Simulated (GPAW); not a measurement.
**A GW chain in GPAW: ScAs (honeycomb monolayer)**

Aim: the G0W0 gap of ScAs (honeycomb monolayer) on LDA, step by step.

Method: LDA and many-body steps on it, plane waves, in GPAW 26.7.0.

### 1. Starting point

The cell holds 2 atoms: 1 Sc and 1 As. Its edges and angles: a = 4.590 Å, b = 4.590 Å, c = 11.400 Å, α = 90.0°, β = 90.0°, γ = 120.0°. Vacuum lies along c.

As a file:

```cif
data_structure
_symmetry_space_group_name_H-M 'P 1'
_symmetry_Int_Tables_number 1
_cell_length_a 4.5895
_cell_length_b 4.5895
_cell_length_c 11.4000
_cell_angle_alpha 90.000
_cell_angle_beta 90.000
_cell_angle_gamma 120.000
_cell_volume 207.96
loop_
_atom_site_label
_atom_site_type_symbol
_atom_site_fract_x
_atom_site_fract_y
_atom_site_fract_z
_atom_site_occupancy
Sc1 Sc 0.33333 0.66667 0.48246 1
As2 As 0.66667 0.33333 0.51754 1
```

The start is a generated structure, not a measured one.

### 2. Relaxation

This step: GPAW 26.7.0; DFT, LDA, plane waves, PAW.

A relaxation at this level of theory: leftover forces would pass straight into the levels.

Input file run.py:

```python
import json
import numpy as np
from gpaw.mpi import world
from ase import Atoms
from ase.constraints import FixSymmetry
from ase.filters import FrechetCellFilter
from ase.optimize import BFGS
from gpaw import GPAW, PW, FermiDirac

atoms = Atoms(['Sc', 'As'],
    cell=[[4.5895234166, 0.0000000000, 0.0000000000],
      [-2.2947617083, 3.9746438700, 0.0000000000],
      [0.0000000000, 0.0000000000, 11.4000000000]],
    scaled_positions=[[0.3333333333, 0.6666666667, 0.4824561404],
      [0.6666666667, 0.3333333333, 0.5175438596]],
    pbc=(True, True, False))
atoms.set_constraint(FixSymmetry(atoms))
atoms.calc = GPAW(mode=PW(550),
    xc='LDA',
    kpts={'size': (6, 6, 1), 'gamma': True},
    occupations=FermiDirac(0.02),
    convergence={'density': 1e-5},
    txt='relax.txt')
steps = []
opt = BFGS(FrechetCellFilter(atoms, mask=[1, 1, 0, 0, 0, 1]), logfile='bfgs.log')
opt.attach(lambda: steps.append([atoms.get_potential_energy(), atoms.cell[:], atoms.positions.copy(), atoms.get_forces()]))
converged = opt.run(fmax=0.03, steps=50)
res = {'converged': bool(converged), 'steps': steps, 'cell': atoms.cell[:], 'frac': atoms.get_scaled_positions()}

if world.rank == 0:
    with open('result.json', 'w') as f:
        json.dump(res, f, default=lambda x: x.tolist())
```

Run with:

```bash
$ mpirun -n 4 gpaw python run.py
```

Numbers of over 12 decimals in the logs are rounded to 6 here.

What it wrote:

```text
Step     Time          Energy          fmax
BFGS:    0       -10.469231        2.244664
BFGS:    1       -10.606483        1.765152
BFGS:    2       -10.781916        0.544467
[...]
BFGS:    9       -10.803377        0.126366
BFGS:   10       -10.803930        0.025599
```

The job ended after 35 s (4 MPI ranks of Arm Neoverse V2, shared host; peak memory 1 GiB; 2.3 min of CPU time).

The steps of the relaxation:

| step | energy less that of the first step (eV) | largest force (eV/Å) |
| --- | --- | --- |
| 1 | 0.0000 | 0.5766 |
| 2 | -0.1373 | 0.4671 |
| 3 | -0.3127 | 0.0495 |
| 4 | -0.3257 | 0.0814 |
| 5 | -0.3261 | 0.0651 |
| 6 | -0.3263 | 0.0598 |
| 7 | -0.3272 | 0.0399 |
| 8 | -0.3289 | 0.0203 |
| 9 | -0.3327 | 0.0074 |
| 10 | -0.3341 | 0.0062 |
| 11 | -0.3347 | 0.0054 |

The atoms that moved most (Å):

| atom | dx | dy | dz | length |
| --- | --- | --- | --- | --- |
| Sc1 | 0.000 | 0.000 | 0.172 | 0.172 |
| As2 | 0.000 | 0.000 | -0.172 | 0.172 |

The relaxed structure:

```xyz
2
Lattice="4.3427 0.0000 0.0000 -2.1713 3.7609 0.0000 0.0000 0.0000 11.4000" Properties=species:S:1:pos:R:3
Sc    0.0000    2.5072    5.6721
As    2.1713    1.2536    5.7278
```

### 3. Ground state

The ground-state density comes first.

Input file run.py:

```python
import json
import numpy as np
from gpaw.mpi import world
from ase import Atoms
from gpaw import GPAW, PW, FermiDirac

atoms = Atoms(['Sc', 'As'],
    cell=[[4.3426622178, 0.0000000000, 0.0000000000],
      [-2.1713311089, 3.7608558007, 0.0000000000],
      [0.0000000000, 0.0000000000, 11.4000000000]],
    scaled_positions=[[0.3333333333, 0.6666666667, 0.4975529450],
      [0.6666666667, 0.3333333333, 0.5024403708]],
    pbc=(True, True, False))
calc = GPAW(mode=PW(450),
    xc='LDA',
    kpts={'size': (9, 9, 1), 'gamma': True},
    occupations=FermiDirac(0.001),
    nbands=-7,
    convergence={'density': 1e-6, 'bands': -3},
    maxiter=100,
    txt='gs.txt')
atoms.calc = calc
res = {'energy': atoms.get_potential_energy()}
kpts = calc.get_ibz_k_points()
res['kpts'] = kpts
res['eigenvalues'] = [calc.get_eigenvalues(kpt=k) for k in range(len(kpts))]
res['n_electrons'] = calc.get_number_of_electrons()
calc.write('gs.gpw')

if world.rank == 0:
    with open('result.json', 'w') as f:
        json.dump(res, f, default=lambda x: x.tolist())
```

Run with:

```bash
$ mpirun -n 4 gpaw python run.py
```

What it wrote:

```text
__  _  _
 | _ |_)|_||  |
 |__||  | ||/\| - 26.7.0

Input parameters:
  mode=PW(ecut=450.000000),
  convergence={'density': 1e-06, 'bands': -3},
  kpts=MonkhorstPack(size=(9, 9, 1), gamma=True),
  maxiter=100,
  nbands=-7,
  occupations=Occupations(name='fermi-dirac', width=0.001, fixmagmom=False),
  xc=XC(name='LDA')
  [... matrices ...]
Diagonalizing LCAO Hamiltonian
Converting LCAO to pw mode

        Sc  As

Atoms  # Å, Bohr magnetons
|   | symbol |         x |        y |        z |    initial magnetic moments |
| 0 |     Sc | -0.000000 | 2.507237 | 5.672104 | ( 0.0000,  0.0000,  0.0000) |
| 1 |     As |  2.171331 | 1.253619 | 5.727820 | ( 0.0000,  0.0000,  0.0000) |

Unit cell  # Å
| periodic |         x |        y |         z |   lengths |     angles |
|      yes |  4.342662 | 0.000000 |  0.000000 |  4.342662 |  90.000000 |
|      yes | -2.171331 | 3.760856 |  0.000000 |  4.342662 |  90.000000 |
|       no |  0.000000 | 0.000000 | 11.400000 | 11.400000 | 120.000000 |

Number of symmetries: 6
Symmetry operations  # r_c * U_cc + t_c -> r_c
|   | kind |            matrix            |
| 0 |  σ   |  1, 1, 0,  0,-1, 0,  0, 0, 1 |
| 1 |  E   |  1, 0, 0,  0, 1, 0,  0, 0, 1 |
| 2 |  C3  |  0, 1, 0, -1,-1, 0,  0, 0, 1 |
| 3 |  σ   |  0,-1, 0, -1, 0, 0,  0, 0, 1 |
| 4 |  σ   | -1, 0, 0,  1, 1, 0,  0, 0, 1 |
| 5 |  C3  | -1,-1, 0,  1, 0, 0,  0, 0, 1 |

BZ-sampling:
  Number of BZ points: 81
  Number of IBZ points: 12

  Monkhorst-Pack size: [9, 9, 1]
  Monkhorst-Pack shift: [0, 0, 0]

K-points  # in reciprocal-cell coordinates
|     |                                coordinates |     weight |
|   0 | (  0.00000000,   0.00000000,   0.00000000) | 0.01234568 |
|   1 | (  0.11111111,   0.00000000,   0.00000000) | 0.07407407 |
|   2 | (  0.22222222,  -0.11111111,   0.00000000) | 0.07407407 |
|   3 | (  0.22222222,   0.00000000,   0.00000000) | 0.07407407 |
|   4 | (  0.33333333,  -0.11111111,   0.00000000) | 0.14814815 |
|   5 | (  0.33333333,   0.00000000,   0.00000000) | 0.07407407 |
|   6 | (  0.33333333,   0.33333333,   0.00000000) | 0.02469136 |
|   7 | (  0.44444444,  -0.22222222,   0.00000000) | 0.07407407 |
|   8 | (  0.44444444,  -0.11111111,   0.00000000) | 0.14814815 |
|   9 | (  0.44444444,   0.00000000,   0.00000000) | 0.07407407 |
| ... |                                            |            |
|  11 | (  0.44444444,   0.44444444,   0.00000000) | 0.07407407 |

Plane wave coefficients: 4069
Cutoff: 450.000000 eV

Spin-components: 1 (collinear spins)
Bands:           15
Projectors:      11
Spin-degeneracy: 2
Datatype:        complex128

  Storage: CPU
  Wave functions: 11_603_520 bytes (2_900_880 per core)
  Projectors: 17_018_496 bytes (4_254_624 per core)
  [... matrices ...]
Parallelization:
  kpt:    4
  domain: 1
  band:   1

Density:
  Valence electrons: 16.0
  Components: 1
  Grid points: [24 24 56]
  Charge: 0.0  # |e|

Potential:
  Grid points: [24 24 56]

species:
  Sc:
    name:    Scandium
    Z:       21.0
    valence: 11
    core:    10
    charge:  0.0  # [|e|]
    compensation charges:
      type: gauss
      rc: 0.39  # [Å]
      lmax: 2
    cutoffs:
      filter: 2.14  # [Å]
      core: 1.08  # [Å]
    projectors
    | kind |    occ | energy [eV] | rcut [Å] |
    |   3s |  2.000 |     -54.706 |    1.228 |
    |   4s |  2.000 |      -4.292 |    1.228 |
    |   3p |  6.000 |     -33.568 |    1.281 |
    |   4p |  0.000 |      -1.520 |    1.281 |
    |   3d |  1.000 |      -3.425 |    1.196 |
    |    d |        |      23.786 |    1.196 |

    Using partial waves for Sc as LCAO basis

  As:
    name:    Arsenic
    Z:       33.0
    valence: 5
    core:    28
    charge:  0.0  # [|e|]
    compensation charges:
      type: gauss
      rc: 0.33  # [Å]
      lmax: 2
    cutoffs:
      filter: 1.87  # [Å]
      core: 2.96  # [Å]
    projectors
    | kind |    occ | energy [eV] | rcut [Å] |
    |   4s |  2.000 |     -14.691 |    1.058 |
    |   4p |  3.000 |      -5.342 |    1.058 |
    |    s |        |      12.520 |    1.058 |
    |    p |        |      21.869 |    1.058 |
    |    d |        |       0.000 |    1.058 |

    Using partial waves for As as LCAO basis

Reference energy: -82161.536036  # eV

eigensolver:
  PPCG
  Converge bands: -3
  niter=2

density mixing:
  MSR1-Mixer
  Pratt-step length: 0.05
  Maximum mixing coefficient: 0.75
  Old densities: 10
  SVD Regularization: 0.005
  Good broyden scale: 1.0
  Trust region scale: 1.0
  Backstep threshold: 4.0
  History deletion threshold: 6.0
  Fourier metric: weight=20.0, sigma=0.015

occupation numbers:
  Fermi-Dirac:
    width: 0.0010  # eV

poisson solver:
  ecut: 3600.000000  # eV

xc functional:
  name: None

Initialization done in: 0.678 s

convergence criteria:
- Maximum integral of absolute [dens]ity change: 1e-06 electrons / valence electron
- Maximum [total energy] change in last 3 cyles: 0.0005 eV / valence electron
- Maximum integral of absolute [eigenst]ate change: 4e-08 eV^2 / valence electron
maximum number of iterations: 100

SCF iterations
|iter     |     time |      energy | eigst |  dens |
|iter:   1|  |  -11.805254 | +1.01 |       |
|iter:   2|  |  -11.586142 | -0.57 | -0.88 |
|iter:   3|  |  -10.809031 | -0.29 | -0.92 |
|iter:   4|  |  -10.803846 | -1.47 | -1.51 |
|iter:   5|  |  -10.800171 | -1.74 | -1.80 |
|iter:   6|  |  -10.800379c| -2.50 | -2.29 |
|iter:   7|  |  -10.800422c| -3.41 | -2.90 |
|iter:   8|  |  -10.800426c| -4.30 | -3.64 |
|iter:   9|  |  -10.800426c| -5.01 | -4.04 |
|iter:  10|  |  -10.800426c| -5.73 | -4.41 |
|iter:  11|  |  -10.800426c| -6.47 | -5.22 |
|iter:  12|  |  -10.800426c| -6.86 | -5.59 |
|iter:  13|  |  -10.800426c| -7.59c| -6.43c|

Converged in 13 steps
SCF loop duration: 3.488 s (0.268 s/step)
Energy contributions relative to reference atoms: (reference = -82161.536036)
  [... matrices ...]
Energy contributions:
  Kinetic:          16.155754
  Coulomb:         -15.510272
  Zero:              0.170632
  External:          0.000000
  Xc:              -11.616540
  Entropy:          -0.000000
  Spinorbit:         0.000000
  ----------------------------
  Free energy:     -10.800426
  Extrapolated:    -10.800426

dipole moment: (-1.494429, 0.862803, -0.029200)  # |e|*Ang

Fermi level: -2.712
Eigenvalues  # (at kpt = [0.000, 0.000, 0.000])
| band index |      eig [eV] | occ [0-2] |
|          0 |       -51.329 |     2.000 |
|          1 |       -30.480 |     2.000 |
|          2 |       -30.125 |     2.000 |
|          3 |       -30.125 |     2.000 |
|          4 |       -11.802 |     2.000 |
|          5 |        -3.652 |     2.000 |
|          6 |        -3.652 |     2.000 |
|          7 |        -3.115 |     2.000 |
|          8 |        -1.010 |     0.000 |
|          9 |        -0.274 |     0.000 |
|         10 |        -0.274 |     0.000 |
|         11 |         1.402 |     0.000 |
|         12 |         2.442 |     0.000 |
|         13 |         2.559 |     0.000 |
|         14 |         3.231 |     0.000 |

Gap: 1.730 eV
Transition (v -> c):
  (s=0, k=9, n=7, [0.44, 0.00, 0.00]) -> (s=0, k=0, n=8, [0.00, 0.00, 0.00])
Direct/indirect transitions are different
Direct gap: 2.036 eV
Transition at: (s=0, k=6, n=7, [0.33, 0.33, 0.00])
vacuum-level: 2.454  # V
# Writing to gs.gpw (mode='')
  [... matrices ...]
```

Run time: 5.7 s. Hardware: 4 MPI ranks; peak memory 0.73 GiB; 23 s of CPU time.

Numbers from this step:

```
total energy               : -10.80 eV
gap                        : 1.730 eV
k of the valence top       : 0.4444, 0, 0
k of the conduction bottom : 0, 0, 0
least direct gap           : 2.036 eV
```

The gap is indirect, with the least direct gap 0.31 eV higher.

### 4. Bands along the symmetry lines

Levels along a band path, at the cheap level, show where the edges lie and whether the meshes to come will hold them.

Input file run.py:

```python
import json
import numpy as np
from gpaw.mpi import world
from gpaw import GPAW

path = [[0.000000, 0.000000, 0.000000],
    [0.062500, 0.000000, 0.000000],
    [0.125000, 0.000000, 0.000000],
    [0.187500, 0.000000, 0.000000],
    [0.250000, 0.000000, 0.000000],
    [0.312500, 0.000000, 0.000000],
    [0.375000, 0.000000, 0.000000],
    [0.437500, 0.000000, 0.000000],
    [0.500000, 0.000000, 0.000000],
    [0.479167, 0.041667, 0.000000],
    [0.458333, 0.083333, 0.000000],
    [0.437500, 0.125000, 0.000000],
    [0.416667, 0.166667, 0.000000],
    [0.395833, 0.208333, 0.000000],
    [0.375000, 0.250000, 0.000000],
    [0.354167, 0.291667, 0.000000],
    [0.333333, 0.333333, 0.000000],
    [0.291667, 0.291667, 0.000000],
    [0.250000, 0.250000, 0.000000],
    [0.208333, 0.208333, 0.000000],
    [0.166667, 0.166667, 0.000000],
    [0.125000, 0.125000, 0.000000],
    [0.083333, 0.083333, 0.000000],
    [0.041667, 0.041667, 0.000000],
    [0.000000, 0.000000, 0.000000]]
calc = GPAW('gs.gpw').fixed_density(kpts=path,
    symmetry='off',
    nbands=18,
    convergence={'bands': 14},
    txt='bands.txt')
res = {}
kpts = calc.get_ibz_k_points()
res['kpts'] = kpts
res['eigenvalues'] = [calc.get_eigenvalues(kpt=k) for k in range(len(kpts))]
res['n_electrons'] = calc.get_number_of_electrons()

if world.rank == 0:
    with open('result.json', 'w') as f:
        json.dump(res, f, default=lambda x: x.tolist())
```

Run with:

```bash
$ mpirun -n 4 gpaw python run.py
```

What it wrote:

```text
Diagonalizing LCAO Hamiltonian
Converting LCAO to pw mode
convergence criteria:
- Maximum integral of absolute [eigenst]ate change: 4e-08 eV^2 / valence electron
maximum number of iterations: 100

SCF iterations
|iter     |     time |      energy | eigst |  dens |
|iter:   1|  |             | +0.86 |       |
|iter:   2|  |             | +0.24 |       |
|iter:   3|  |             | +0.07 |       |
[...]
|iter:   9|  |             | -5.34 |       |
|iter:  10|  |             | -6.57 |       |
|iter:  11|  |             | -8.00c|       |
SCF steps: 11
  __  _  _
 | _ |_)|_||  |
 |__||  | ||/\| - 26.7.0

Input parameters:
  mode=PW(ecut=450.000000),
  convergence={'bands': 14},
  gpts=array([24, 24, 56]),
  kpts=KPoints(kpts=array([[0.      , 0.      , 0.      ],
         [0.0625  , 0.      , 0.      ],
         [0.125   , 0.      , 0.      ],
         [0.1875  , 0.      , 0.      ],
[...]
[0.479167, 0.041667, 0.      ],
         [0.458333, 0.083333, 0.      ],
[...]
[0.416667, 0.166667, 0.      ],
[...]
[0.25    , 0.25    , 0.      ],
[...]
[0.125   , 0.125   , 0.      ],
         [0.083333, 0.083333, 0.      ],
         [0.041667, 0.041667, 0.      ],
         [0.      , 0.      , 0.      ]])),
  maxiter=100,
  nbands=18,
  occupations=Occupations(name='fermi-dirac', width=0.001, fixmagmom=False),
  parallel={},
  symmetry=Symmetry(point_group=False, time_reversal=False),
  xc=XC(name='LDA')
  [... matrices ...]
timing:  # [seconds]
  Total: 0.027  # ━━━━━━━━━━━━━━━━━━━━━━━━━━━━━━━━━━━━━━━━━━━━━━━━━━━━━━━━━━━
```

Run time: 8.7 s. Hardware: 4 MPI ranks; peak memory 0.81 GiB.

Numbers from this step:

```yaml
gap: 1.689 eV
k_of_the_valence_top: 0.5, 0, 0
k_of_the_conduction_bottom: 0, 0, 0
least_direct_gap: 2.036 eV
```

The gap is 1.689 eV, −0.041 eV from the run before at this level.

The electronic bands at the labelled points (eV, zero at the top of the highest filled band; v1 is the highest filled band, c1 the lowest empty one):

| point | v4 | v3 | v2 | v1 | c1 | c2 | c3 | c4 |
| --- | --- | --- | --- | --- | --- | --- | --- | --- |
| Γ | -9.10 | -0.95 | -0.95 | -0.42 | 1.69 | 2.42 | 2.42 | 4.10 |
| halfway | -8.83 | -1.48 | -0.55 | -0.39 | 1.94 | 2.33 | 2.79 | 3.68 |
| M | -8.53 | -1.83 | -0.35 | 0.00 | 2.16 | 2.24 | 2.28 | 3.27 |
| halfway | -8.49 | -1.64 | -0.32 | -0.28 | 1.93 | 2.00 | 2.25 | 3.38 |
| K | -8.45 | -1.30 | -0.73 | -0.29 | 1.75 | 1.84 | 2.28 | 3.34 |
| halfway | -8.75 | -1.53 | -0.50 | -0.38 | 2.00 | 2.22 | 2.98 | 3.23 |
| Γ | -9.10 | -0.95 | -0.95 | -0.42 | 1.69 | 2.42 | 2.42 | 4.10 |

The electronic bands as a text plot (rows in eV, shown from -8.0 to 3.3 only):

```
    3.1 |            +++++++++++                 ++++++
    2.6 |++++++++++++  +++                       +++   ++++++++++
    2.1 |      ++++++++++++++++++++++++++++++++++++++++++++++
    1.7 |+++++++++                  ++++++++++         ++++++++++
    1.2 |
    0.7 |
    0.3 |
   -0.2 |********************************************************
   -0.7 |    ********                 ********      ************
   -1.2 |*********                     ****            **********
   -1.6 |         *********************    ************
   -2.1 |
   -2.6 |
   -3.0 |
   -3.5 |
   -4.0 |
   -4.5 |
   -4.9 |
   -5.4 |
   -5.9 |
   -6.3 |
   -6.8 |
   -7.3 |
   -7.8 |
         Γ                   M           K                      Γ
```

### 5. Empty states on the mesh, 6×6×1 mesh, 312 bands

The sums over transitions need many empty states on a uniform mesh; this step solves for them.

Input file run.py:

```python
import json
import numpy as np
from gpaw.mpi import world
from gpaw import GPAW

calc = GPAW('gs.gpw').fixed_density(kpts={'size': (6, 6, 1), 'gamma': True},
    parallel={'domain': 1, 'band': 1},
    txt='nscf.txt')
calc.diagonalize_full_hamiltonian(nbands=312)
calc.write('full.gpw', mode='all')
res = {}
kpts = calc.get_ibz_k_points()
res['kpts'] = kpts
res['eigenvalues'] = [calc.get_eigenvalues(kpt=k) for k in range(len(kpts))]
res['n_electrons'] = calc.get_number_of_electrons()

if world.rank == 0:
    with open('result.json', 'w') as f:
        json.dump(res, f, default=lambda x: x.tolist())
```

Run with:

```bash
$ mpirun -n 4 gpaw python run.py
```

What it wrote:

```text
Diagonalizing LCAO Hamiltonian
Converting LCAO to pw mode
convergence criteria:
- Maximum integral of absolute [eigenst]ate change: 4e-08 eV^2 / valence electron
maximum number of iterations: 100

SCF iterations
|iter     |     time |      energy | eigst |  dens |
|iter:   1|  |             | +0.83 |       |
|iter:   2|  |             | -0.58 |       |
|iter:   3|  |             | -1.08 |       |
[...]
|iter:  13|  |             | -6.64 |       |
|iter:  14|  |             | -7.19 |       |
|iter:  15|  |             | -8.59c|       |
SCF steps: 15
  __  _  _
 | _ |_)|_||  |
 |__||  | ||/\| - 26.7.0

Input parameters:
  mode=PW(ecut=450.000000),
  convergence={'density': 1e-06, 'bands': -3},
  gpts=array([24, 24, 56]),
  kpts=MonkhorstPack(size=(6, 6, 1), gamma=True),
  maxiter=100,
  nbands=15,
  occupations=Occupations(name='fermi-dirac', width=0.001, fixmagmom=False),
  parallel={'domain': 1, 'band': 1},
  xc=XC(name='LDA')
Matrix size: 4029x4029
# Writing to full.gpw (mode='all')
  [... matrices ...]

timing:  # [seconds]
  Total: 114.901  # ━━━━━━━━━━━━━━━━━━━━━━━━━━━━━━━━━━━━━━━━━━━━━━━━━━━━━━━━━
```

Elapsed: 2 min, on 4 MPI ranks; peak memory 5.3 GiB.

Numbers from this step:

| Quantity | Value |
| --- | --- |
| gap | 1.689 eV |
| k of the valence top | 0.5, 0.5, 0 |
| k of the conduction bottom | 0, 0, 0 |
| least direct gap | 2.036 eV |
| k points computed | 7 |
| lowest point of the top converged band, above the valence top | 78.6426 eV |

On this mesh the gap is 1.689 eV.

(Part 1 of 2 ends here.)

[Paths, hosts, dates, memory and timing lines, banners, echoed tables and standing remarks are left out of the program output.]

[Logs are printed without paths, hosts, clocks, repeated set-up lines and the standing remarks that a program may print on its own settings, such as how far it seeks lower states.]

[Runs of the session that timed out or met a known fault of the program may be left out.]

[Hosts, paths, dates, database ids (printed as entryN), source tags and the programs' standing remarks are cut or masked in the printed files.]
